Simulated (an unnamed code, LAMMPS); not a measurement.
# Amorphous carbon (64 atoms) in motion, part 3 of 3

Aim: follow amorphous carbon (64 atoms) for a short time with forces from DFT, then look at structure and electrons in the last frame.

unnamed code; Kohn-Sham DFT, PBE, PAW (set soft_2), plane waves.

The cell: 64 C. The quench rate of 100 K/ps is many orders above laboratory rates. The starting topology of bonds comes from the classical model.

So far. Step 3 (Dynamics started at 300 K): Over the second half of 45 fs the temperature averages 664 K with swings of 30 K r.m.s. The conserved energy stays within 0.40 meV/atom, peak to peak. The atoms reach a mean square displacement of 0.081 Å² at the end; the farthest move is 0.63 Å. The mean temperature of 664 K lies well off the 300 K of the input, so the thermostat hasn't yet brought the run to equilibrium.

## Step 6: A changed input

A doubtful change is made on purpose, to see how the program answers.

input.yaml reads:

```yaml
crystal:
  lattice:
    - [9.0223, 0.0, 0.0]
    - [0.0, 9.0223, 0.0]
    - [0.0, 0.0, 9.0223]
  atoms:
    - { symbol: c, position: [0.12462, 0.42078, 0.59432] }
    - { symbol: C, position: [0.23798, 0.80851, 0.29555] }
    - { symbol: C, position: [0.50781, 0.5363, 0.96722] }
    - { symbol: C, position: [0.84582, 0.99792, 0.28727] }
    - { symbol: C, position: [0.05042, 0.54308, 0.62611] }
    - { symbol: C, position: [0.82158, 0.53388, 0.56441] }
    - { symbol: C, position: [0.02774, 0.89014, 0.61472] }
    - { symbol: C, position: [0.67194, 0.76208, 0.09216] }
    - { symbol: C, position: [0.49142, 0.96177, 0.00112] }
    - { symbol: C, position: [0.55793, 0.65124, 0.09341] }
    - { symbol: C, position: [0.29573, 0.52626, 0.37627] }
    - { symbol: C, position: [0.3698, 0.96458, 0.12668] }
    - { symbol: C, position: [0.22978, 0.1854, 0.62796] }
    - { symbol: C, position: [0.10853, 0.2693, 0.67236] }
    - { symbol: C, position: [0.91415, 0.62562, 0.12508] }
    - { symbol: C, position: [0.48099, 0.99403, 0.84228] }
    - { symbol: C, position: [0.42533, 0.4893, 0.29763] }
    - { symbol: C, position: [0.40102, 0.44347, 0.00701] }
    - { symbol: C, position: [0.70229, 0.43152, 0.77597] }
    - { symbol: C, position: [0.0535, 0.68511, 0.08238] }
    - { symbol: C, position: [0.91818, 0.21369, 0.16594] }
    - { symbol: C, position: [0.98387, 0.17078, 0.68949] }
    - { symbol: C, position: [0.15991, 0.58441, 0.15659] }
    - { symbol: C, position: [0.21696, 0.02188, 0.68967] }
    - { symbol: C, position: [0.40213, 0.97114, 0.43989] }
    - { symbol: C, position: [0.74842, 0.98722, 0.88742] }
    - { symbol: C, position: [0.90733, 0.47394, 0.16185] }
    - { symbol: C, position: [0.80134, 0.43682, 0.25812] }
    - { symbol: C, position: [0.26742, 0.88596, 0.43269] }
    - { symbol: C, position: [0.01464, 0.36262, 0.12452] }
    - { symbol: C, position: [0.7038, 0.58553, 0.30145] }
    - { symbol: C, position: [0.09925, 0.83494, 0.06245] }
    - { symbol: C, position: [0.40611, 0.06593, 0.31586] }
    - { symbol: C, position: [0.23572, 0.4072, 0.48213] }
    - { symbol: C, position: [0.40016, 0.3345, 0.25485] }
    - { symbol: C, position: [0.37205, 0.21762, 0.35521] }
    - { symbol: C, position: [0.61636, 0.49507, 0.86209] }
    - { symbol: C, position: [0.81315, 0.26093, 0.28936] }
    - { symbol: C, position: [0.78825, 0.13665, 0.38535] }
    - { symbol: C, position: [0.92139, 0.78108, 0.58491] }
    - { symbol: C, position: [0.54311, 0.58348, 0.22904] }
    - { symbol: C, position: [0.62965, 0.01806, 0.78484] }
    - { symbol: C, position: [0.90478, 0.05197, 0.15088] }
    - { symbol: C, position: [0.92893, 0.63315, 0.6428] }
    - { symbol: C, position: [0.32927, 0.36924, 0.111] }
    - { symbol: C, position: [0.03465, 0.00555, 0.74102] }
    - { symbol: C, position: [0.78209, 0.70218, 0.20493] }
    - { symbol: C, position: [0.97569, 0.94462, 0.0263] }
    - { symbol: C, position: [0.82486, 0.84282, 0.3186] }
    - { symbol: C, position: [0.84507, 0.22364, 0.64083] }
    - { symbol: C, position: [0.29354, 0.26417, 0.49478] }
    - { symbol: C, position: [0.74172, 0.12857, 0.54856] }
    - { symbol: C, position: [0.91395, 0.96976, 0.87862] }
    - { symbol: C, position: [0.75584, 0.62633, 0.45041] }
    - { symbol: C, position: [0.47087, 0.00954, 0.5776] }
    - { symbol: C, position: [0.3828, 0.98913, 0.71449] }
    - { symbol: C, position: [0.23446, 0.88579, 0.14528] }
    - { symbol: C, position: [0.82418, 0.76703, 0.45987] }
    - { symbol: C, position: [0.80274, 0.38512, 0.64875] }
    - { symbol: C, position: [0.63088, 0.05224, 0.62475] }
    - { symbol: C, position: [0.65063, 0.91327, 0.01807] }
    - { symbol: C, position: [0.1765, 0.90463, 0.55937] }
    - { symbol: C, position: [0.16613, 0.42225, 0.12591] }
    - { symbol: C, position: [0.22446, 0.64549, 0.2799] }
kpoints:
  mp_grid: { grid: [2, 2, 2] }
hamiltonian:
  xc: pbe
scf:
  occupations: { method: fermi_dirac, width: 0.05 }
  max_iter: 60
output:
  forces: true
```

Started as:

```
> dft run input.yaml --threads 4 --pin off --max-ram 8192MiB --backend cpu --events-out ev --progress --plain --runs-dir out
```

Output:

```text
Error: YAML parse error: error: line 7 column 17: `c` is not an element symbol (H … Og, case-exact)
 --> <input>:7:17
  |
5 |     - [0.0, 0.0, 9.0223]
6 |   atoms:
7 |     - { symbol: c, position: [0.12462, 0.42078, 0.59432] }
  |                 ^ `c` is not an element symbol (H … Og, case-exact)
8 |     - { symbol: C, position: [0.23798, 0.80851, 0.29555] }
9 |     - { symbol: C, position: [0.50781, 0.5363, 0.96722] }
  |
```

It took 0.02 s on 4 threads of Arm Neoverse V1, shared host; peak memory 0.016 GiB.

The program refused the input before any cycle.

The program's message: “Error: YAML parse error: error: line 7 column 17: `c` is not an element symbol (H … Og, case-exact)”

The fault in the input: an unknown element (crystal.atoms[0].symbol = "c"). The fix is to type the element's symbol rightly.

## Step 7: Another setting: hamiltonian.xc = "rpbe"

This functional strengthens the gradient correction of exchange, which tends to weaken binding against PBE. Changed here: hamiltonian.xc = "rpbe".

This step: Kohn-Sham DFT, RPBE, PAW (set soft_2), plane waves (unnamed code).

input.yaml reads:

```yaml
crystal:
  lattice:
    - [9.0223, 0.0, 0.0]
    - [0.0, 9.0223, 0.0]
    - [0.0, 0.0, 9.0223]
  atoms:
    [... the 64 atom lines of step 5 ...]
kpoints:
  mp_grid: { grid: [2, 2, 2] }
hamiltonian:
  xc: rpbe
scf:
  occupations: { method: fermi_dirac, width: 0.05 }
output:
  forces: true
  stress: true
  populations: intrinsic
  dos:
    method: { smearing: { sigma: 0.08 } }
    de: 0.1
    projected: { site_lists: { C: [C] } }
  eigenvalues: true
```

Output:

```text
[...]
Crystal: 64 atoms, lattice volume = 734.432 Å³
Basis set: ecut = 420 eV, 14363 PW (Γ), exchange–correlation on 128×128×128 points (8 copies of the dense FFT grid, shifted against one another)
Bands: 192, of which v1, the nominal top of the filled ones, is band 128 counted from 1 (127 counted from 0)
Symmetry: 1 space group operations
[...]
k-points: 8
[...]
SCF iter   1: F=—  HF=-16087.491982 eV  |F-HF|=—  |Δ(HF+E_count)|=         —  Δρ=1.52e-2  dr2=4.06e0  ethr=1.77e-3  ⟨swp⟩=6.0  Hψ=6794  notcnv=0  defer=339
[...]
SCF iter  11: F=—  HF=-16086.961858 eV  |F-HF|=—  |Δ(HF+E_count)|=   1.33e-8  Δρ=5.14e-6  dr2=2.48e-7  ethr=3.79e-10  ⟨swp⟩=2.0  Hψ=1761  notcnv=0  defer=396
SCF iter  12: F=-16086.961858 eV  HF=-16086.961858 eV  |F-HF|=5.15e-8  |Δ(HF+E_count)|=  3.97e-10  Δρ=2.30e-6  dr2=6.70e-8  ethr=3.91e-11  ⟨swp⟩=20.5  Hψ=10006  notcnv=0
SCF 1 converged in 12 iterations: F = -16086.961858 eV  dr2 = 6.70e-8
[...]
SCF converged after 12 iterations
Free energy (F): -16086.961858 eV
[...]
Internal energy: -16086.870280 eV  (E = F + TS)
E sigma→0 (E₀):  -16086.916069 eV
Entropy (-TS):   -0.091579 eV (-1.431 meV/atom)
Fermi energy:    4.429934 eV
[...]
Σ components = -16086.961858   (vs F -16086.961858, Δ=0.00e0)
--- Forces (eV/Å), atoms counted from 1 ---
  atom   1  C     -0.53330585    -0.45582199     1.01979435
  atom   2  C     -0.74566401    -1.34071040    -0.81043102
  atom   3  C      0.83520871     0.93570774     0.21142388
  atom   4  C     -1.44974890    -0.58885456     1.40329752
[...]
atom  64  C      0.22530703     1.97102148     2.06394357
  max |Σ_I F_I| component: 1.53e-4 eV/Å
--- Stress (GPa, compression-positive) ---
       -7.396010       0.384590       4.061796
        0.384591     -10.892122       0.631972
        4.061797       0.631972      -7.192990
  P = ⅓ Tr σ = -8.4937 GPa (-84.937 kbar)
--- Band table (eV; the first three rows and the last of 8) ---
[...]
--- intrinsic populations: 64 sites ---
  site symbol       q [e]
     0      C      4.0413
     1      C      3.9814
     2      C      4.0312
[...]
63      C      4.0273
  spilling = 0.000000 (of n_electrons = 256.000000)
```

Elapsed: 48 s, on 4 threads; peak memory 3.1 GiB.

Geometry and reference: those of the single point at the last frame.

Forces differ from those of the single point at the last frame by 49 meV/Å r.m.s., 4.1 % of their size; the pressure by +2.8 GPa.

## Step 8: Results

| Property | Result |
| --- | --- |
| mean temperature, second half | 664 K |
| temperature swing, second half | 30.46 K |
| slope of the conserved energy against time, by least squares | -2.124 meV/atom/ps |
| free energy per atom | -250.0379 eV/atom |
| pressure | -11.33 GPa |
| r.m.s. force component | 1.183 eV/Å |
| wall time of the 3 DFT runs | 3.6 min |

Over the second half of 45 fs the temperature averages 664 K with swings of 30 K r.m.s. The conserved energy stays within 0.40 meV/atom, peak to peak. The mean temperature of 664 K lies well off the 300 K of the input, so the thermostat hasn't yet brought the run to equilibrium. The count of bonds goes from 94 in the first frame to 95 in the last, by one set of cutoffs: 1 pairs passed out of them and 2 came within. The run spans 0.04 ps, too short for its means to be equilibrium values. With the cutoffs above, 84 % of C atoms have 3 bonded neighbours. Read as hybridisation, 6 % of the carbon is sp3 and 84 % sp2.

18 levels are partly filled, by over 2 % (on the run's k-points): no clear gap opens at this level. Levels of broken or missing bonds inside a gap of the host would look the same.

Caveats: The network of bonds at the start is that of the classical potential that made the cell; in DFT 1 of its 94 bonded pairs passed out of the cutoffs and 2 came within them. The stress is far from hydrostatic: its diagonal is -10.2, -13.8, -10.0 GPa, compression counted positive. The dynamics ran on a 1×1×1 mesh and the single point on 2×2×2, so their forces and energies differ by that too. The pressure of -11 GPa is that of one thermal frame at a volume set beforehand, without the kinetic term.

[Logs are printed without paths, hosts, clocks, repeated set-up lines and the standing remarks that a program may print on its own settings, such as how far it seeks lower states.]

[Hosts, paths, dates, database ids (printed as entryN), source tags and the programs' standing remarks are cut or masked in the printed files.]
